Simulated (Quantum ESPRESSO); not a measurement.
# Angle-resolved view of the (110) face of zinc-blende BN (18-atom slab)

Aim: the bands that angle-resolved photoemission would see on the (110) face of zinc-blende BN (18-atom slab), and the vacuum level.

Calculated with Quantum ESPRESSO 7.5; DFT, PBEsol, plane waves, ultrasoft GBRV pseudopotentials, scalar-relativistic.

This is a report of a sequence of runs, with most program output left out.

### 1. The structure

The cell holds 18 atoms: 9 N and 9 B. Its edges and angles: a = 2.556 Å, b = 3.615 Å, c = 24.525 Å, α = 90.0°, β = 90.0°, γ = 90.0°. It derives from BN. How the cell was made: stoichiometric; both faces alike; atomic planes: 9. Regions: L1, 2 atoms (1 B and 1 N); L2, 2 atoms (1 N and 1 B); L3, 2 atoms (1 N and 1 B); mid, 6 atoms (3 B and 3 N); rest, 6 atoms (3 B and 3 N). Vacuum lies along c.

### 2. Relaxation

The cut or typed positions aren't at rest, and spectra shift with geometry, so the relaxation comes first. 6 atoms are held to stand for the bulk.

File relax.in:

```
&control
  calculation = 'relax'
  prefix = 'pes'
  outdir = './tmp'
  pseudo_dir = './pp'
  tprnfor = .true.
  nstep = 45
  forc_conv_thr = 0.00117
/
&system
  ibrav = 0
  nat = 18
  ntyp = 2
  ecutwfc = 40.0
  ecutrho = 200.0
  occupations = 'smearing'
  nbnd = 50
  smearing = 'fd'
  degauss = 0.00147
/
&electrons
  conv_thr = 1.1e-07
  mixing_beta = 0.3
  electron_maxstep = 120
  mixing_mode = 'local-TF'
/
&ions
/
ATOMIC_SPECIES
N 14.0070 n_pbesol_v1.2.uspp.F.UPF
B 10.8100 b_pbesol_v1.4.uspp.F.UPF
CELL_PARAMETERS angstrom
 2.556191014 0.000000000 0.000000000
 0.000000000 3.615000000 0.000000000
 0.000000000 0.000000000 24.524764056
ATOMIC_POSITIONS crystal
N 0.500000000 0.250000000 0.714574216
B 0.000000000 0.000000000 0.698264172
B 0.500000000 0.500000000 0.656343462
N 1.000000000 0.750000000 0.656343462
B 0.000000000 0.000000000 0.604228975
N 0.500000000 0.250000000 0.604228975
B 0.500000000 0.500000000 0.552114487 0 0 0
N 1.000000000 0.750000000 0.552114487 0 0 0
B 0.000000000 0.000000000 0.500000000 0 0 0
N 0.500000000 0.250000000 0.500000000 0 0 0
B 0.500000000 0.500000000 0.447885513 0 0 0
N 1.000000000 0.750000000 0.447885513 0 0 0
B 0.000000000 0.000000000 0.395771025
N 0.500000000 0.250000000 0.395771025
B 0.500000000 0.500000000 0.343656538
N 1.000000000 0.750000000 0.343656538
B 0.000000000 0.000000000 0.301735828
N 0.500000000 0.250000000 0.285425784
K_POINTS automatic
8 6 1 0 0 0
```

Run with:

```sh
$ OMP_NUM_THREADS=1 mpirun -n 4 pw.x -nk 4 -in relax.in > relax.out
```

It took 7 min on 4 MPI ranks of Arm Neoverse V2, shared host.

Step by step:

```csv
step,energy less that of the first step (eV),largest force (eV/Å)
1,0.0000,9.4414
2,-2.1627,3.1657
3,-2.4769,1.2468
4,-2.5936,0.5161
5,-2.6148,0.2324
6,-2.6244,0.2184
7,-2.6264,0.2033
8,-2.6285,0.1779
9,-2.6312,0.1297
10,-2.6336,0.0823
11,-2.6346,0.0694
12,-2.6351,0.0849
```

The atoms that moved most (Å):

```csv
atom,dx,dy,dz,length
B17,0.000,0.182,-0.016,0.182
B2,0.000,0.182,0.016,0.182
N1,0.000,-0.058,-0.171,0.181
N18,0.000,-0.058,0.171,0.181
B3,0.000,0.007,0.043,0.043
B15,0.000,0.007,-0.043,0.043
N16,0.000,-0.020,-0.019,0.028
N4,0.000,-0.020,0.019,0.028
```

A gap read on the k-mesh alone can miss the band edges.

This step gave:

```
free energy       : -3259.4555 eV
Fermi energy      : 3.065 eV
gap on the k-mesh : 2.402 eV
```

The relaxation ends 146 meV an atom lower, with a reported largest force of 0.085 eV/Å.

### 3. Self-consistent run

The self-consistent run comes first.

File scf.in:

```
&control
  calculation = 'scf'
  prefix = 'pes'
  outdir = './tmp'
  pseudo_dir = './pp'
  tprnfor = .true.
/
&system
  ibrav = 0
  nat = 18
  ntyp = 2
  ecutwfc = 40.0
  ecutrho = 200.0
  occupations = 'smearing'
  nbnd = 50
  smearing = 'fd'
  degauss = 0.00147
/
&electrons
  conv_thr = 1.1e-07
  mixing_beta = 0.3
  electron_maxstep = 120
  mixing_mode = 'local-TF'
/
ATOMIC_SPECIES
N 14.0070 n_pbesol_v1.2.uspp.F.UPF
B 10.8100 b_pbesol_v1.4.uspp.F.UPF
CELL_PARAMETERS angstrom
 2.556191030 0.000000000 0.000000000
 0.000000000 3.615001150 0.000000000
 0.000000000 0.000000000 24.524763950
ATOMIC_POSITIONS crystal
N 0.500000000 0.233975650 0.707589020
B 0.000000000 0.050227280 0.698932590
B 0.500000000 0.501847370 0.658088470
N 1.000000000 0.744371210 0.657111690
B 0.000000000 0.002179680 0.603456060
N 0.500000000 0.251076030 0.603866660
B 0.500000000 0.500000000 0.552114490
N 1.000000000 0.750000000 0.552114490
B 0.000000000 0.000000000 0.500000000
N 0.500000000 0.250000000 0.500000000
B 0.500000000 0.500000000 0.447885510
N 1.000000000 0.750000000 0.447885510
B 0.000000000 0.002179680 0.396543940
N 0.500000000 0.251076030 0.396133340
B 0.500000000 0.501847370 0.341911530
N 1.000000000 0.744371210 0.342888310
B 0.000000000 0.050227280 0.301067410
N 0.500000000 0.233975650 0.292410980
K_POINTS automatic
10 8 1 0 0 0
```

Run with:

```sh
$ OMP_NUM_THREADS=1 mpirun -n 4 pw.x -nk 4 -in scf.in > scf.out
```

It took 81 s on 4 MPI ranks; 5.4 min of CPU time.

This step gave:

```
free energy       : -3259.4560 eV
Fermi energy      : 3.074 eV
gap on the k-mesh : 2.403 eV
```

### 4. Planar potential and vacuum level

pp.x writes the bare plus Hartree potential and average.x takes its planar mean, whose flat part in the vacuum is the vacuum level.

File pp.in:

```
&inputpp
  prefix = 'pes'
  outdir = './tmp'
  filplot = 'v.dat'
  plot_num = 11
/
```

File average.in:

```
1
v.dat
1.0
400
3
3.779
```

Run with:

```sh
$ OMP_NUM_THREADS=1 pp.x -in pp.in > pp.out
$ OMP_NUM_THREADS=1 average.x < average.in > average.out
```

The job ended after 1.4 s (1 MPI rank).

This step gave:

| Quantity | Value |
| --- | --- |
| ionisation potential, upper face | 6.711 eV |
| upper vacuum level less the lowest empty level (Kohn–Sham affinity) | 4.309 eV |
| ionisation potential, lower face | 6.711 eV |

The planar mean, electrostatic potential oscillates, so the rows of the table below give means over windows of 1.29 Å about each position, cut where the curve ends. Its maxima inside the range that stand out by 2 % of the span (Å: eV): 7.8: -6.83, 9.1: -3.34, 10.4: -4.11, 11.6: -3.96, 12.9: -3.96, 14.2: -4.11, 15.5: -3.34, 16.7: -6.83. Its minima: 7.3: -13.3, 8.4: -15.7, 9.7: -15.2, 11.0: -15.3, 12.3: -15.3, 13.5: -15.3, 14.8: -15.2, 16.1: -15.7, 17.2: -13.3.

From the valence-band maximum. Table of planar mean, electrostatic potential by z; means over each step:

```csv
z (Å),"planar mean, electrostatic potential (eV)"
0.65,6.71
1.94,6.71
3.23,6.71
4.52,6.70
5.80,6.05
7.10,-6.87
8.38,-10.2
9.68,-9.31
10.96,-9.49
12.25,-9.45
13.54,-9.49
14.84,-9.32
16.12,-10.1
17.41,-7.00
18.71,6.02
20.00,6.70
21.29,6.71
22.57,6.71
23.86,6.71
```

### 5. Projected DOS and spectra

projwfc.x splits the states by atom and shell, which the spectra need, since each shell has its own cross section.

File projwfc.in:

```
&projwfc
  prefix = 'pes'
  outdir = './tmp'
  filpdos = 'pes'
  ngauss = 0
  degauss = 0.00882
  DeltaE = 0.05
  Emin = -26.93
  Emax = 15.07
/
```

Run with:

```sh
$ OMP_NUM_THREADS=1 mpirun -n 4 projwfc.x -in projwfc.in > projwfc.out
```

It took 1.9 s on 4 MPI ranks.

Numbers from this step:

```
zero of energy                                 : valence-band maximum
gap from the DOS mesh                          : 2.403 eV
share of occupied states in no projected shell : 0.0038 of the occupied states in the window
```

The DOS has structure finer than the step of the table below, so its rows give means over 1 eV, whole bins alone (the curve runs from -20.8 to 8.83 eV). Peaks (eV: height): total -8.7: 9.32, -5.2: 8.88, -4.1: 9.72, -3.0: 9.29; N 2p -8.7: 5.74, -4.1: 6.58, -3.0: 6.66, -0.3: 7.54; B 2p -4.1: 2.65, 4.8: 3.58, 7.9: 2.65, 8.6: 2.86; B 2s -9.2: 0.699, -8.7: 1.45, -7.2: 0.661, -6.1: 0.578; N 2s -17.4: 1.53, -15.7: 3.10, -15.4: 3.94, -14.6: 3.56.

Table of DOS by E, zero at the valence-band maximum; means over each step; values in states/eV/cell:

```csv
E (eV),total,N 2p,B 2p,B 2s,N 2s
-20,0.737,0.0252,0.138,0.265,0.306
-19,1.51,0.0861,0.418,0.381,0.620
-18,2.12,0.141,0.640,0.408,0.920
-17,3.02,0.184,0.933,0.439,1.45
-16,4.65,0.199,1.43,0.493,2.51
-15,5.24,0.139,1.75,0.269,3.05
-14,0.720,0.0150,0.263,0.0126,0.426
-13,0,0,0,0,0
-12,0,0,0,0,0
-11,0.333,0.196,0.0725,0.0563,0.00556
-10,2.15,1.24,0.502,0.319,0.0742
-9,5.15,3.09,1.05,0.756,0.229
-8,4.50,2.79,0.790,0.655,0.254
-7,4.92,3.05,1.12,0.483,0.249
-6,5.50,3.48,1.38,0.424,0.190
-5,7.35,4.77,2.01,0.352,0.183
-4,7.58,5.14,2.04,0.246,0.124
-3,7.48,5.35,1.85,0.154,0.0905
-2,4.15,3.17,0.866,0.0513,0.0427
-1,1.80,1.46,0.235,0.0219,0.0617
0,3.08,2.71,0.179,0.0149,0.137
1,0,0,0,0,0
2,0.0401,0.00246,0.0326,0.00103,0.00289
3,0.531,0.0603,0.412,0.0184,0.0274
4,1.41,0.183,1.05,0.0851,0.0560
5,2.46,0.314,1.68,0.151,0.205
6,1.42,0.106,0.666,0.0613,0.262
7,3.02,0.260,1.22,0.124,0.433
8,5.06,0.624,2.10,0.213,0.548
```

Sums over each group's atoms; a table of it gives point samples, which can step over narrow peaks. Table of DOS of the group by E, zero at the valence-band maximum; 7 of 20 lines; values in states/eV:

```csv
E (eV),other layers: N 2p,middle: N 2p,middle: B 2p,layer 1: N 2p,layer 3: N 2p,layer 2: N 2p,other layers: B 2p
-20,0.00543,0.00948,0.0557,0.00173,0.00212,0.00157,0.0290
-19,0.0251,0.0327,0.167,0.00721,0.0116,0.00632,0.117
-18,0.0477,0.0563,0.269,0.0121,0.0202,0.0154,0.213
-17,0.0538,0.0529,0.295,0.0144,0.0203,0.0190,0.253
-16,0.0682,0.0693,0.519,0.0220,0.0190,0.0271,0.458
-15,0.0468,0.0211,0.568,0.0216,0.00951,0.0157,0.536
-14,2.8e-4,8.3e-6,0.00261,2.2e-4,3.4e-5,2.2e-5,0.00591
-13,0,0,0,0,0,0,0
-12,0,0,0,0,0,0,0
-11,0.0240,0.0527,0.0186,0.00279,0.0142,0.00702,0.00861
-10,0.311,0.445,0.170,0.0425,0.149,0.119,0.132
-9,0.749,0.963,0.312,0.115,0.320,0.313,0.297
-8,0.803,1.03,0.300,0.195,0.257,0.351,0.242
-7,1.15,1.10,0.421,0.288,0.373,0.487,0.413
-6,1.25,1.38,0.552,0.369,0.405,0.476,0.472
-5,1.71,1.83,0.776,0.478,0.622,0.606,0.750
-4,1.78,1.88,0.688,0.560,0.580,0.640,0.739
-3,1.99,2.02,0.661,0.549,0.816,0.628,0.699
-2,0.755,1.19,0.296,0.192,0.302,0.262,0.208
-1,0.265,0.286,0.0515,0.138,0.0808,0.0466,0.0466
0,1.16,0.128,0.0153,0.851,0.125,0.181,0.0618
1,0,0,0,0,0,0,0
2,7.3e-6,4.0e-6,1.0e-5,0,1.5e-6,4.3e-6,1.2e-4
3,0.0352,0.00728,0.00979,0.0219,0.00293,0.0104,0.211
4,0.0989,0.0152,0.0101,0.0532,0.00463,0.0411,0.595
5,0.199,0.0349,0.195,0.155,0.0117,0.0323,0.918
6,0.0219,0.0289,0.253,0.00452,0.00707,0.0103,0.157
7,0.0865,0.117,0.541,0.0246,0.0290,0.0329,0.446
8,0.186,0.308,0.975,0.0367,0.0883,0.0614,0.612
```

Simulated valence spectra by photon energy, shown to 13 eV, since a deeper line would dwarf them at some energies; the 100 % can be that line's tail at the edge; this run's widths, added to any smearing of the DOS itself: Gaussian 0.45 eV, Lorentzian 0.05 eV plus 0.08 an eV of depth. Table of intensity by binding energy, zero at the valence-band maximum; values in % of the maximum within 13 eV:

```csv
binding energy (eV),21.2 eV,100 eV,150 eV,1486.7 eV,8047.8 eV
-1.0,1.91,1.76,1.96,2.86,2.88
-0.5,4.18,4.08,4.30,4.78,4.37
0.0,54.7,58.5,58.5,47.3,37.4
0.5,73.0,78.5,78.8,67.0,55.1
1.0,26.8,23.6,24.9,23.1,17.9
1.5,38.9,27.7,30.8,27.9,17.9
2.0,56.1,40.1,43.9,37.3,22.4
2.5,82.6,59.9,64.8,52.4,30.7
3.0,99.2,72.8,78.6,66.5,42.0
3.5,95.3,71.2,76.5,67.0,44.9
4.0,97.6,72.9,78.7,73.3,52.1
4.5,93.4,70.0,76.3,77.1,58.7
5.0,89.7,67.4,74.3,81.8,66.3
5.5,79.4,60.9,67.7,81.3,69.8
6.0,69.0,54.5,61.0,79.2,71.4
6.5,61.0,49.4,55.9,78.2,73.5
7.0,57.9,48.2,55.0,83.5,81.6
7.5,51.1,43.7,50.4,82.1,82.8
8.0,52.5,45.0,52.5,88.2,88.8
8.5,59.3,50.0,58.8,99.8,99.8
9.0,48.5,40.0,47.3,81.2,81.0
9.5,33.9,27.6,32.9,57.9,58.2
10.0,23.8,19.6,23.7,43.9,45.1
10.5,15.5,13.4,16.4,33.5,35.8
11.0,8.52,8.39,10.6,26.1,29.9
11.5,-,6.02,8.02,24.5,29.9
12.0,-,5.50,7.69,27.7,35.1
12.5,-,6.06,8.81,35.3,45.7
```

Maxima picked by a test of local sharpness, so broad peaks and shoulders can be missing; peaks within 0.45 eV of a curve's cut are left out. Valence peaks, by row:

```csv
photon energy (eV),binding energy (eV),height (% of the maximum within 13 eV),main shell,its share (%)
21.2,8.497,59.41,N 2p,81.59
21.2,4.147,99.21,N 2p,81.8
21.2,3.097,100,N 2p,83.86
21.2,0.2971,92.53,N 2p,96.14
100,15.3,45.26,N 2s,83.15
100,8.447,50.22,N 2p,73.33
100,4.147,74.18,N 2p,87.29
100,3.147,73.71,N 2p,89.78
100,0.2971,100,N 2p,91.93
150,15.35,71.61,N 2s,87.84
150,8.447,59.02,N 2p,67.21
150,4.197,80.27,N 2p,84.96
150,3.147,79.38,N 2p,88.29
150,0.2971,100,N 2p,88.28
1487,15.45,349.2,N 2s,95.71
1487,8.497,100,N 2s,45.96
1487,7.197,84.73,N 2s,50.16
1487,5.247,83.26,N 2p,40.93
1487,3.147,67.55,N 2p,59.99
1487,0.2971,82.16,N 2s,51.53
8048,15.45,465.5,N 2s,96.96
8048,8.497,100,N 2s,62.09
8048,7.247,84.18,N 2s,68.59
8048,0.2971,66.17,N 2s,83.36
```

The intensity has structure finer than the step of the table below, so its rows give means over 1 eV, whole bins alone (the curve runs from -20.8 to 1.43 eV). Peaks (eV: height): N K -3.1: 99.9, -0.3: 94.0; N K, E along x -4.3: 98.6; N K, E along y -8.6: 61.1, -3.1: 100, -0.3: 115; N K, E along z -3.1: 104, -0.3: 148; B K -15.4: 58.3, -4.2: 99.9.

Shapes are the site's partial DOS without matrix elements, which overweights lines from ligand s bands. The intensity by emission energy less the core level's binding energy, zero at the valence-band maximum; means over each step; 7 of 8 lines; values in % of the unpolarised maximum:

```csv
emission energy less the core level's binding energy (eV),N K,"N K, E along x","N K, E along y","N K, E along z",B K,"B K, E along x","B K, E along y"
-20,1.06,1.05,1.03,1.10,10.4,10.9,10.4
-19,1.80,1.78,1.76,1.87,19.1,20.4,19.4
-18,2.62,2.60,2.56,2.69,29.2,31.5,29.6
-17,3.24,3.23,3.19,3.30,40.7,45.0,41.4
-16,3.46,3.31,3.39,3.68,53.7,59.9,54.4
-15,2.96,2.73,2.82,3.33,53.9,62.3,53.9
-14,2.15,2.12,2.04,2.30,26.6,33.3,24.4
-13,2.22,2.39,2.22,2.05,10.0,12.0,9.48
-12,3.57,4.07,3.64,3.00,7.01,8.07,6.76
-11,9.40,11.1,9.68,7.39,11.0,12.6,10.5
-10,24.0,26.5,25.2,20.4,24.6,26.3,23.3
-9,47.4,50.7,50.5,40.9,42.1,42.7,40.3
-8,52.7,59.7,51.4,47.0,43.0,43.0,45.2
-7,55.3,61.8,53.1,51.1,51.7,51.4,53.4
-6,66.8,74.8,64.6,61.1,67.6,71.0,68.5
-5,85.1,93.4,81.8,80.0,90.5,94.0,90.8
-4,93.1,95.6,91.7,92.0,94.1,94.2,91.7
-3,95.0,92.6,95.4,97.2,85.5,83.3,81.7
-2,62.0,62.8,60.9,62.3,45.4,46.7,42.4
-1,37.4,28.4,36.9,46.8,16.6,16.9,15.7
0,48.9,11.1,59.9,75.9,10.7,9.13,10.3
```

Shapes are the site's partial DOS without matrix elements, which overweights lines from ligand s bands. Emission peaks, by row, the first 40 of 43 rows:

```csv
line,energy (eV),height (%)
N K,-8.497,59.01
N K,-4.997,86.8
N K,-4.147,96.57
N K,-3.047,100
N K,-0.2471,94.45
"N K, E along x",-8.397,64.24
"N K, E along x",-4.847,96.79
"N K, E along x",-4.247,98.69
"N K, E along x",-3.047,95.13
"N K, E along x",-0.2971,19.41
"N K, E along y",-8.597,61.12
"N K, E along y",-4.097,94.51
"N K, E along y",-3.047,100.3
"N K, E along y",-0.2471,116.9
"N K, E along z",-8.447,52.57
"N K, E along z",-5.147,81.9
"N K, E along z",-4.147,97.12
"N K, E along z",-3.047,104.6
"N K, E along z",-0.2971,147.9
B K,-15.4,58.34
B K,-8.547,48.4
B K,-5.047,93.51
B K,-4.197,100
B K,-3.147,91.33
B K,-0.3471,20.03
"B K, E along x",-15.35,65.36
"B K, E along x",-8.547,47.16
"B K, E along x",-4.897,98.56
"B K, E along x",-4.247,99.45
"B K, E along x",-3.397,90.21
"B K, E along x",-0.2971,16.77
"B K, E along y",-15.4,59.3
"B K, E along y",-8.447,47.93
"B K, E along y",-5.097,95.43
"B K, E along y",-4.147,99.73
"B K, E along y",-3.047,87.4
"B K, E along y",-0.3471,19.29
"B K, E along z",-15.45,50.46
"B K, E along z",-8.647,50.74
"B K, E along z",-5.097,88.63
```

The broadened DOS, unweighted empty DOS by E, zero at the valence-band maximum; read off at these points:

E (eV), broadened DOS, unweighted empty DOS (states/eV/cell) and a bar:
```
    -0.97       0.00 
    -0.67       0.00 
    -0.37       0.00 
     0.03       0.00 
     0.33       0.00 
     0.63       0.00 
     0.93       0.00 
     1.23       0.00 
     1.53       0.00 
     1.93       0.01 
     2.23       0.08 
     2.53       0.24 #
     2.83       0.42 ##
     3.13       0.68 ####
     3.43       0.67 ####
     3.83       1.02 #####
     4.13       1.82 ##########
     4.43       2.29 ############
     4.73       3.24 #################
     4.83       3.33 ##################
     5.03       2.68 ##############
     5.33       1.34 #######
     5.73       0.98 #####
     6.03       1.35 #######
     6.33       2.04 ###########
     6.63       2.58 ##############
     6.93       3.17 #################
     7.23       3.19 #################
     7.63       3.85 ####################
     7.93       5.11 ###########################
     8.23       5.66 ##############################
```

The spectra weight each projected shell by its atomic cross section (Dirac–Hartree–Slater) and angular factor, for linear light with the analyser at 54.7° from the polarisation. Broadening, on top of any smearing of the DOS itself: a Gaussian of 0.45 eV and a Lorentzian of 0.05 eV plus 0.08 times the binding energy (full widths). Each atom is damped by exp[−depth/(λ cos θ)], θ = 60° from the normal, λ from the universal curve. Curves are cut 10 eV under the photon energy, above any shell that the free atom's threshold puts out of reach, or at the lower edge of the window: 11.2 eV at 21.2 eV, 20.8 eV at 100 eV, 20.8 eV at 150 eV, 20.8 eV at 1486.7 eV and 20.8 eV at 8047.8 eV. Dipole terms alone, which is rough above 3 keV; no background, satellites or final-state effects.

Share of each shell in the spectrum's area (%), by photon energy:

```csv
shell,21.2 eV,100 eV,150 eV,1486.7 eV,8047.8 eV
N 2s,0.0,24.8,34.0,76.3,87.9
N 2p,83.7,64.0,54.9,13.1,2.8
B 2s,2.1,6.6,7.5,10.1,9.2
B 2p,14.3,4.6,3.5,0.5,0.1
```

[end of part 1 of 2]

[Logs are printed without paths, hosts, clocks, repeated set-up lines and the standing remarks that a program may print on its own settings, such as how far it seeks lower states.]

[Hosts, paths, dates, database ids (printed as entryN), source tags and the programs' standing remarks are cut or masked in the printed files.]

[Maps of the electrostatic potential energy from the unnamed code leave out the sawtooth potential of an applied field or a dipole correction, so their vacuum need not be flat; work functions include it.]
